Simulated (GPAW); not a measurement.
**O K-edge XANES of ZrPbO3 (Pm-3m)**

Aim: the near-edge shape at the O K edge of ZrPbO3 (Pm-3m), and what the core hole does to it.

Program: GPAW 26.7.0. Level of theory: X-ray absorption from dipole matrix elements to empty bands, plane-wave PAW LDA, without spin-orbit coupling. Results are calculated unless marked as measured.

## (1) The starting structure

The structure is cubic, space group Pm-3m (No. 221). Conventional cell: a = 4.209 Å, b = 4.209 Å, c = 4.209 Å, α = 90.00°, β = 90.00°, γ = 90.00°. Nearest to Pb lie 12 O at 2.98 Å. Nearest to Zr lie 6 O at 2.10 Å. O has 2 Zr at 2.10 Å nearest. Farther neighbours and most contacts between anions are not listed.

Coordinates:

```cif
data_structure
_symmetry_space_group_name_H-M 'Pm-3m'
_symmetry_Int_Tables_number 221
_cell_length_a 4.2089
_cell_length_b 4.2089
_cell_length_c 4.2089
_cell_angle_alpha 90.000
_cell_angle_beta 90.000
_cell_angle_gamma 90.000
_cell_volume 74.56
loop_
_atom_site_label
_atom_site_type_symbol
_atom_site_symmetry_multiplicity
_atom_site_Wyckoff_symbol
_atom_site_fract_x
_atom_site_fract_y
_atom_site_fract_z
_atom_site_occupancy
Pb1 Pb 1 b 0.50000 0.50000 0.50000 1
Zr1 Zr 1 a 0.00000 0.00000 0.00000 1
O1 O 3 d 0.00000 0.50000 0.00000 1
```

## (2) Ground state of the crystal

The ground state comes first: it tells whether the system has a gap, which decides how the excited electron is treated.

Input file scf.py:

```python
import numpy as np
from ase import Atoms
from ase.parallel import parprint, paropen
from gpaw import GPAW, PW, FermiDirac, Mixer, MixerDif, setup_paths
from gpaw.test import gen
setup_paths.insert(0, '.')
gen('O', name='nch1s', xcname='LDA', corehole=(1, 0, 0), write_xml=True)
from gpaw.mpi import world
world.barrier()

atoms = Atoms('PbZrO3',
    cell=[[4.208933, 0, 0],
     [0, 4.208933, 0],
     [0, 0, 4.208933]],
    scaled_positions=[[0.5, 0.5, 0.5],
     [0, 0, 0],
     [0, 0.5, 0],
     [0, 0, 0.5],
     [0.5, 0, 0]],
    pbc=True)
atoms.calc = calc = GPAW(legacy_gpaw=True, mode=PW(500, force_complex_dtype=True), xc='LDA', setups={2: 'nch1s'},
    kpts={'size': (6, 6, 6), 'gamma': True}, occupations=FermiDirac(0.05),
    charge=0, mixer=Mixer(0.1, 5, 50), maxiter=150,
    convergence={'density': 0.0001, 'eigenstates': 1e-6}, txt='scf.txt')
energy = atoms.get_potential_energy() + calc.get_reference_energy()
ef = calc.get_fermi_level()
out = dict(energy=energy, fermi=ef, forces=atoms.get_forces().tolist())
parprint(f'all-electron energy {energy:.4f} eV, Fermi level {ef:.4f} eV')
ev = np.array([[calc.get_eigenvalues(k, s) for k in range(len(calc.get_ibz_k_points()))] for s in range(calc.get_number_of_spins())])
out['homo'], out['lumo'], out['counts'] = ev[ev < ef].max(), ev[ev > ef].min(), sorted(set((ev < ef).sum((0, 2)).tolist()))
out['filled'] = (ev[:, 0] < ef).sum(1).tolist()
import json
with paropen('out.json', 'w') as f:
    json.dump(out, f)
```

The run is started by

```sh
$ OMP_NUM_THREADS=1 mpirun -n 4 gpaw python scf.py
```

Numbers of over 12 decimals in the logs are rounded to 6 here.

The log of the run:

```text
Input parameters:
  convergence: {density: 0.0001,
                eigenstates: 1e-06}
  kpts: {gamma: True,
         size: (6, 6, 6)}
  maxiter: 150
  mixer: {backend: pulay,
          beta: 0.1,
          method: separate,
          nmaxold: 5,
          weight: 50}
  mode: {ecut: 500.0,
         force_complex_dtype: True,
         name: pw}
  occupations: {fixmagmom: False,
                name: fermi-dirac,
                width: 0.05}
  setups: {2: nch1s}

Initialize ...

[... PAW data sets ...]

Reference energy: -670841.220531  # eV

Spin-paired calculation

[... convergence settings ...]
Symmetries present (total): 16
  [... symmetry matrices ...]

216 k-points: 6 x 6 x 6 Monkhorst-Pack grid + [1/12,1/12,1/12]
40 k-points in the irreducible part of the Brillouin zone
       k-points in crystal coordinates                weights
   0:     0.00000000    0.00000000    0.00000000          1/216
   1:     0.00000000    0.16666667    0.00000000          2/216
   2:     0.00000000    0.33333333    0.00000000          2/216
   3:     0.00000000    0.50000000    0.00000000          1/216
   4:     0.16666667    0.00000000    0.00000000          4/216
   5:     0.16666667    0.00000000    0.16666667          4/216
   6:     0.16666667    0.16666667    0.00000000          8/216
   7:     0.16666667    0.16666667    0.16666667          8/216
   8:     0.16666667    0.33333333    0.00000000          8/216
   9:     0.16666667    0.33333333    0.16666667          8/216
          ...
  39:     0.50000000    0.50000000    0.50000000          1/216

Wave functions: Plane wave expansion
  Cutoff energy: 500.000 eV
  Number of coefficients (min, max): 1863, 1924
  Pulay-stress correction: 0.000000 eV/Ang^3 (de/decut=0.000000)
  Using FFTW library
  Wavefunction extrapolation:
    Improved wavefunction reuse through dual PAW basis

Occupation numbers: Fermi-Dirac:
  width: 0.0500  # eV

Eigensolver
   Davidson(niter=2)

Densities:
  Coarse grid: 24*24*24 grid
  Fine grid: 48*48*48 grid
  Total Charge: 0.000000

Density mixing:
  Method: separate
  Backend: pulay
  Linear mixing parameter: 0.1
  old densities: 5
  Width of damping distribution: 1.1
  Damping of long wavelength oscillations: 50

[... Hamiltonian set-up ...]
Number of atoms: 5
Number of atomic orbitals: 34
Number of bands in calculation: 31
Number of valence electrons: 44
Bands to converge: occupied

... initialized

Initializing position-dependent things.

Density initialized from atomic densities
Creating initial wave functions:
  31 bands from LCAO basis set

Positions:
   0 Pb     2.104467    2.104467    2.104467    ( 0.0000,  0.0000,  0.0000)
   1 Zr     0.000000    0.000000    0.000000    ( 0.0000,  0.0000,  0.0000)
   2 O      0.000000    2.104467    0.000000    ( 0.0000,  0.0000,  0.0000)
   3 O      0.000000    0.000000    2.104467    ( 0.0000,  0.0000,  0.0000)
   4 O      2.104467    0.000000    0.000000    ( 0.0000,  0.0000,  0.0000)

Unit cell:
           periodic     x           y           z      points  spacing
  1. axis:    yes    4.208933    0.000000    0.000000    24     0.1754
  2. axis:    yes    0.000000    4.208933    0.000000    24     0.1754
  3. axis:    yes    0.000000    0.000000    4.208933    24     0.1754

  Lengths:   4.208933   4.208933   4.208933
  Angles:   90.000000  90.000000  90.000000

Effective grid spacing dv^(1/3) = 0.1754

iter:   1   -47.881817
iter:   2   -44.619175   -0.68  -0.92
iter:   3   -41.916419   -0.38  -1.04
iter:   4   -41.933601   -1.75  -1.38
iter:   5   -41.683750   -1.57  -1.46
iter:   6   -41.663503   -2.06  -2.20
iter:   7   -41.660919   -2.65  -2.19
iter:   8   -41.655983c  -3.06  -2.54
iter:   9   -41.654214c  -3.93  -2.69
iter:  10   -41.654201c  -5.05  -3.36
iter:  11   -41.654186c  -6.21c -3.83
iter:  12   -41.654185c  -7.02c -3.90
iter:  13   -41.654186c  -6.94c -3.99
iter:  14   -41.654184c  -7.80c -4.46c

Converged after 14 iterations.

Dipole moment: (-0.000000, -0.000000, -0.000000) |e|*Ang

Energy contributions relative to reference atoms: (reference = -670841.220531)

Kinetic:        +19.537017
Potential:      -26.362747
External:        +0.000000
XC:             -34.929495
Entropy (-ST):   -0.000000
Local:           +0.101040
SIC:             +0.000000
--------------------------
Free energy:    -41.654184
Extrapolated:   -41.654184

Showing only first 2 kpts
 Kpt  Band  Eigenvalues  Occupancy
  0    20      4.95579    2.00000
  0    21      4.95579    2.00000
  0    22      8.92488    0.00000
  0    23      8.92488    0.00000

  1    20      4.89742    2.00000
  1    21      4.89742    2.00000
  1    22      8.93648    0.00000
  1    23      9.41313    0.00000

Fermi level: 6.54174

Gap: 2.146 eV
Transition (v -> c):
  (s=0, k=31, n=21, [0.50, 0.17, 0.50]) -> (s=0, k=24, n=22, [0.50, 0.00, 0.00])
Direct/indirect transitions are different
Direct gap: 2.277 eV
Transition at: (s=0, k=3, n=21, [0.00, 0.50, 0.00])

Forces in eV/Ang:
  0 Pb    0.00000    0.00000    0.00000
  1 Zr   -0.00000    0.00000   -0.00000
  2 O    -0.00000    0.00000   -0.00000
  3 O     0.00000    0.00000    0.00000
  4 O     0.00000    0.00000    0.00000
Scalar-relativistic atomic LDA calculation for O (Oxygen, Z=8)
Core hole in 1s state (1s occupation: 2.0)
300 radial gridpoints.
|------------------------------------------------|
|------------------------------------------------|
[... the atom generator's iteration count ...]

Energy contributions:
-------------------------
Kinetic:      +74.266897
XC:            -7.772280
Potential:   -141.018865
-------------------------
Total:        -74.524248

state      eigenvalue         ekin         rmax
-----------------------------------------------
1s^2.0 :   -18.772897    28.821965        0.130
2s^2.0 :    -0.872866     3.204810        0.874
2p^4.0 :    -0.337925     2.553337        0.813
-----------------------------------------------
(units: Bohr and Hartree)

Generating PAW setup
Kinetic energy of the core from tauc = 57.689706
Cutoffs:
rc(s)=1.300
rc(p)=1.130
rc(d)=1.170
rc(vbar)=1.300
rc(comp)=1.260
rc(nct)=1.300

Kinetic energy of the core states: 57.643930
Charge: 0.0
Core electrons: 2.0
Valence electrons: 6.0
Pseudo-core charge: 0.000776
Shape function alpha=6.299
Pseudo-electron charge 5.666261
state    eigenvalue         norm
--------------------------------
2s(2) :    -0.872866     1.079797
*s    :     0.127134
2p(4) :    -0.337925     0.876472
*p    :     0.662075
*d    :     0.000000
--------------------------------

Diagonalizing with gridspacing h=0.050

state   all-electron     PAW
-------------------------------
2s:      -0.872866    -0.873954
2p:      -0.337925    -0.341740
*d:                    0.050276
*f:                    0.077289
-------------------------------
all-electron energy -670882.8747 eV, Fermi level 6.5417 eV
```

The job ended after 13 s (4 MPI ranks of Intel Xeon Platinum 8488C (Sapphire Rapids), shared host; peak memory 0.21 GiB; 49 s of CPU time).

The mesh shows a gap of 2.15 eV, so the hole is first treated in a charged cell, without the excited electron.

## (3) Spectrum without a core hole, O atom 3

This cheap baseline ignores the attraction of the hole: it shows the absorber's empty states as they are in the ground state. The data set with a hole of occupation 0 only carries the core orbital.

The absorber has 2 Zr at 2.10 Å (linear, site symmetry 4/mmm).

Input file xas.py:

```python
import numpy as np
from ase import Atoms
from ase.parallel import parprint, paropen
from gpaw import GPAW, PW, FermiDirac, Mixer, MixerDif, setup_paths
from gpaw.test import gen
setup_paths.insert(0, '.')
gen('O', name='nch1s', xcname='LDA', corehole=(1, 0, 0), write_xml=True)
from gpaw.mpi import world
world.barrier()

atoms = Atoms('PbZrO3',
    cell=[[4.208933, 0, 0],
     [0, 4.208933, 0],
     [0, 0, 4.208933]],
    scaled_positions=[[0.5, 0.5, 0.5],
     [0, 0, 0],
     [0, 0.5, 0],
     [0, 0, 0.5],
     [0.5, 0, 0]],
    pbc=True)
atoms.calc = calc = GPAW(legacy_gpaw=True, mode=PW(500, force_complex_dtype=True), xc='LDA', setups={2: 'nch1s'},
    kpts={'size': (6, 6, 6), 'gamma': True}, occupations=FermiDirac(0.02),
    charge=0, mixer=Mixer(0.1, 5, 50), maxiter=150,
    convergence={'density': 0.0001, 'eigenstates': 1e-6}, txt='scf.txt')
energy = atoms.get_potential_energy() + calc.get_reference_energy()
ef = calc.get_fermi_level()
out = dict(energy=energy, fermi=ef, forces=atoms.get_forces().tolist())
parprint(f'all-electron energy {energy:.4f} eV, Fermi level {ef:.4f} eV')
ev = np.array([[calc.get_eigenvalues(k, s) for k in range(len(calc.get_ibz_k_points()))] for s in range(calc.get_number_of_spins())])
out['homo'], out['lumo'], out['counts'] = ev[ev < ef].max(), ev[ev > ef].min(), sorted(set((ev < ef).sum((0, 2)).tolist()))
out['filled'] = (ev[:, 0] < ef).sum(1).tolist()

from ase.units import Ha
from gpaw.xas import dipole_matrix_elements
nb = int(calc.get_number_of_electrons() / 2) + 53
top, nb = nb, nb + 8 + nb // 12
nscf = calc.fixed_density(kpts={'size': (5, 5, 5), 'gamma': True}, nbands=nb,
    convergence={'bands': top, 'eigenstates': 5e-3}, maxiter=60, txt='nscf.txt')
cell = atoms.cell.array
ops = [cell.T @ U.T @ np.linalg.inv(cell.T) for U in nscf.wfs.kd.symmetry.op_scc]
filled = [22]  # bands filled in the ground state, by spin
E = np.arange(-25, 34, 0.1)
fwhm = np.interp(E, [4, 25], [0.9, 3.5])
Y, X, zero, highest = 0, 0, 1e9, 1e9
for spin in range(nscf.get_number_of_spins()):
    wfs = nscf.wfs
    mine = wfs.bd.get_slice()  # this rank's bands
    A = dipole_matrix_elements(wfs.setups[2])
    eps = np.zeros((wfs.kd.nibzkpts, nb))
    d = np.zeros((3, A.shape[1], wfs.kd.nibzkpts, nb), complex)
    for kpt in wfs.kpt_u:
        if kpt.s == spin and 2 in kpt.P_ani:
            eps[kpt.k, mine] = kpt.eps_n * Ha
            d[:, :, kpt.k, mine] = (kpt.weight * wfs.nspins / 2) ** 0.5 * np.inner(A, kpt.P_ani[2])
    world.sum(eps)
    world.sum(d)
    T = np.einsum('amkn,bmkn->abkn', d, d.conj()).real
    T = sum(np.einsum('ai,ijkn,bj->abkn', R, T, R) for R in ops) / len(ops)
    empty = np.ones_like(eps, bool) & (np.arange(nb) >= filled[spin])
    zero, highest = min(zero, eps[empty].min()), min(highest, eps[:, top - 1].min())
    lines = [(eps, T, empty)] if spin == 0 else lines + [(eps, T, empty)]
for eps, T, empty in lines:
    f = np.einsum('aakn->akn', T).reshape(3, -1)
    x = eps.ravel() - zero
    w = np.interp(x, E, fwhm) / 2.35482
    g = np.exp(-0.5 * ((E[:, None] - x) / w) ** 2) / (w * (2 * np.pi) ** 0.5)
    Y = Y + (f * empty.ravel()) @ g.T
    X = X + (f * ~empty.ravel()) @ g.T
out.update(E=E.round(2).tolist(), xas=Y.tolist(), xes=X.tolist(), zero=zero, valid=highest - zero, nk=len(eps), nb=nb)
for i in range(0, len(E), 10):
    parprint(f'{E[i]:7.2f}', *(f'{v:10.3e}' for v in Y[:, i]))
import json
with paropen('out.json', 'w') as f:
    json.dump(out, f)
```

The run is started by

```sh
$ OMP_NUM_THREADS=1 mpirun -n 4 gpaw python xas.py
```

The log of the run:

```text
Input parameters:
  convergence: {density: 0.0001,
                eigenstates: 1e-06}
  kpts: {gamma: True,
         size: (6, 6, 6)}
  maxiter: 150
  mixer: {backend: pulay,
          beta: 0.1,
          method: separate,
          nmaxold: 5,
          weight: 50}
  mode: {ecut: 500.0,
         force_complex_dtype: True,
         name: pw}
  occupations: {fixmagmom: False,
                name: fermi-dirac,
[...]
*p    :     0.662075
*d    :     0.000000
--------------------------------

Diagonalizing with gridspacing h=0.050

state   all-electron     PAW
-------------------------------
2s:      -0.872866    -0.873954
2p:      -0.337925    -0.341740
*d:                    0.050276
*f:                    0.077289
-------------------------------
all-electron energy -670882.8747 eV, Fermi level 5.9125 eV
[...]
32.00  7.335e-05  1.330e-04  7.335e-05
  33.00  6.637e-05  1.147e-04  6.637e-05
[key lines of the parts left out:]
Converged after 14 iterations.
Dipole moment: (-0.000000, -0.000000, -0.000000) |e|*Ang
Free energy:    -41.654184
Fermi level: 5.91251
```

The job ended after 18 s (4 MPI ranks; peak memory 0.26 GiB).

The O K spectrum, O atom 3, no core hole (energy from the lowest empty level; intensity scaled to a mean of 1 over the first 20 eV):

| E (eV) | intensity |
| --- | --- |
| -2.00 | 0.00 |
| -1.25 | 0.00 |
| -0.50 | 0.02 |
| 0.25 | 0.27 |
| 1.00 | 0.71 |
| 1.75 | 2.14 |
| 2.50 | 2.56 |
| 3.25 | 1.94 |
| 4.00 | 1.17 |
| 4.75 | 0.18 |
| 5.50 | 0.20 |
| 6.25 | 0.48 |
| 7.00 | 0.58 |
| 7.75 | 0.78 |
| 8.50 | 1.24 |
| 9.25 | 1.61 |
| 10.00 | 1.57 |
| 10.75 | 1.50 |
| 11.50 | 1.22 |
| 12.25 | 0.79 |
| 13.00 | 0.60 |
| 13.75 | 0.61 |
| 14.50 | 0.75 |
| 15.25 | 0.98 |
| 16.00 | 1.16 |
| 16.75 | 1.12 |
| 17.50 | 0.92 |
| 18.25 | 0.70 |
| 19.00 | 0.52 |
| 19.75 | 0.39 |
| 20.50 | 0.32 |
| 21.25 | 0.31 |
| 22.00 | 0.34 |
| 22.75 | 0.39 |
| 23.50 | 0.44 |
| 24.25 | 0.46 |
| 25.00 | 0.48 |
| 25.75 | 0.49 |
| 26.50 | 0.53 |
| 27.25 | 0.59 |
| 28.00 | 0.69 |
| 28.75 | 0.82 |
| 29.50 | 0.95 |
| 30.25 | 1.04 |
| 31.00 | 1.07 |
| 31.75 | 1.03 |

Main maxima below 24 eV (height): 2.3 eV (2.66), 9.4 eV (1.62) and 16.2 eV (1.17). A K edge sees empty p states; the first features are O p mixed into the empty d states of the Zr neighbours, and the broad ones above probably into the cations' higher empty bands.

The same matrix elements for filled bands give the O K emission of O atom 3 (ground-state approximation; energy from the lowest empty level, largest value 1):

| E (eV) | emission |
| --- | --- |
| -24.00 | 0.00 |
| -23.25 | 0.00 |
| -22.50 | 0.00 |
| -21.75 | 0.00 |
| -21.00 | 0.00 |
| -20.25 | 0.00 |
| -19.50 | 0.00 |
| -18.75 | 0.00 |
| -18.00 | 0.00 |
| -17.25 | 0.00 |
| -16.50 | 0.00 |
| -15.75 | 0.00 |
| -15.00 | 0.00 |
| -14.25 | 0.00 |
| -13.50 | 0.00 |
| -12.75 | 0.00 |
| -12.00 | 0.00 |
| -11.25 | 0.00 |
| -10.50 | 0.00 |
| -9.75 | 0.02 |
| -9.00 | 0.01 |
| -8.25 | 0.00 |
| -7.50 | 0.00 |
| -6.75 | 0.10 |
| -6.00 | 0.48 |
| -5.25 | 0.45 |
| -4.50 | 0.71 |
| -3.75 | 0.74 |
| -3.00 | 0.89 |
| -2.25 | 0.16 |
| -1.50 | 0.00 |
| -0.75 | 0.00 |
| 0.00 | 0.00 |
| 0.75 | 0.00 |
| 1.50 | 0.00 |
| 2.25 | 0.00 |
| 3.00 | 0.00 |

Emission maxima: -6.0 eV (0.48), -4.6 eV (0.72) and -3.2 eV (1.00).

## (4) Supercell without a hole, the energy reference

The photon energy needs a difference of total energies, so the cell and mesh of the coming hole run are first run without a hole.

Changes to scf.py since step 2:

```diff
@@ -10,14 +10,19 @@
 
-atoms = Atoms('PbZrO3',
-    cell=[[4.208933, 0, 0],
-     [0, 4.208933, 0],
-     [0, 0, 4.208933]],
-    scaled_positions=[[0.5, 0.5, 0.5],
+atoms = Atoms('Pb2Zr2O6',
+    cell=[[4.208933, 0, 4.208933],
+     [0, 4.208933, 4.208933],
+     [-4.208933, 0, 4.208933]],
+    scaled_positions=[[0.25, 0.5, 0.75],
+     [0.75, 0.5, 0.25],
      [0, 0, 0],
-     [0, 0.5, 0],
-     [0, 0, 0.5],
-     [0.5, 0, 0]],
+     [0.5, 0, 0.5],
+     [0.75, 0.5, 0.75],
+     [0.25, 0.5, 0.25],
+     [0.25, 0, 0.25],
+     [0.75, 0, 0.75],
+     [0.25, 0, 0.75],
+     [0.75, 0, 0.25]],
     pbc=True)
-atoms.calc = calc = GPAW(legacy_gpaw=True, mode=PW(500, force_complex_dtype=True), xc='LDA', setups={2: 'nch1s'},
-    kpts={'size': (6, 6, 6), 'gamma': True}, occupations=FermiDirac(0.05),
+atoms.calc = calc = GPAW(legacy_gpaw=True, mode=PW(500, force_complex_dtype=True), xc='LDA', setups={4: 'nch1s'},
+    kpts={'size': (4, 4, 4), 'gamma': True}, occupations=FermiDirac(0.02),
     charge=0, mixer=Mixer(0.1, 5, 50), maxiter=150,
```

The run is started by

```sh
$ OMP_NUM_THREADS=1 mpirun -n 4 gpaw python scf.py
```

The log of the run:

```text
Input parameters:
  convergence: {density: 0.0001,
                eigenstates: 1e-06}
  kpts: {gamma: True,
         size: (4, 4, 4)}
  maxiter: 150
  mixer: {backend: pulay,
          beta: 0.1,
          method: separate,
          nmaxold: 5,
          weight: 50}
  mode: {ecut: 500.0,
         force_complex_dtype: True,
         name: pw}
  occupations: {fixmagmom: False,
                name: fermi-dirac,
[...]
2s(2) :    -0.872866     1.079797
*s    :     0.127134
2p(4) :    -0.337925     0.876472
*p    :     0.662075
*d    :     0.000000
--------------------------------

Diagonalizing with gridspacing h=0.050

state   all-electron     PAW
-------------------------------
2s:      -0.872866    -0.873954
2p:      -0.337925    -0.341740
*d:                    0.050276
*f:                    0.077289
-------------------------------
all-electron energy -1341765.7594 eV, Fermi level 5.9125 eV
[key lines of the parts left out:]
Converged after 19 iterations.
Dipole moment: (-0.000000, -0.000000, 0.000001) |e|*Ang
Free energy:    -83.318312
Fermi level: 5.91253
```

Run time: 22 s. Hardware: 4 MPI ranks; peak memory 0.28 GiB; 86 s of CPU time.

Reference energy: -1341765.759 eV with the cores included.

[end of part 1 of 3]

[Banner, clock and machine lines of the logs are left out without a mark of their own.]

[Logs are printed without paths, hosts, clocks, repeated set-up lines and the standing remarks that a program may print on its own settings, such as how far it seeks lower states.]

[Hosts, paths, dates, database ids (printed as entryN), source tags and the programs' standing remarks are cut or masked in the printed files.]

[Lists of maxima count a maximum above −3 eV only where it reaches 4 % of the highest in the window and stands out from its surroundings by 2 % of it (1.5 % where it reaches 55 %); shoulders and weaker maxima are passed over, and of the rest the first, up to two pre-edge ones and the few strongest are named.]
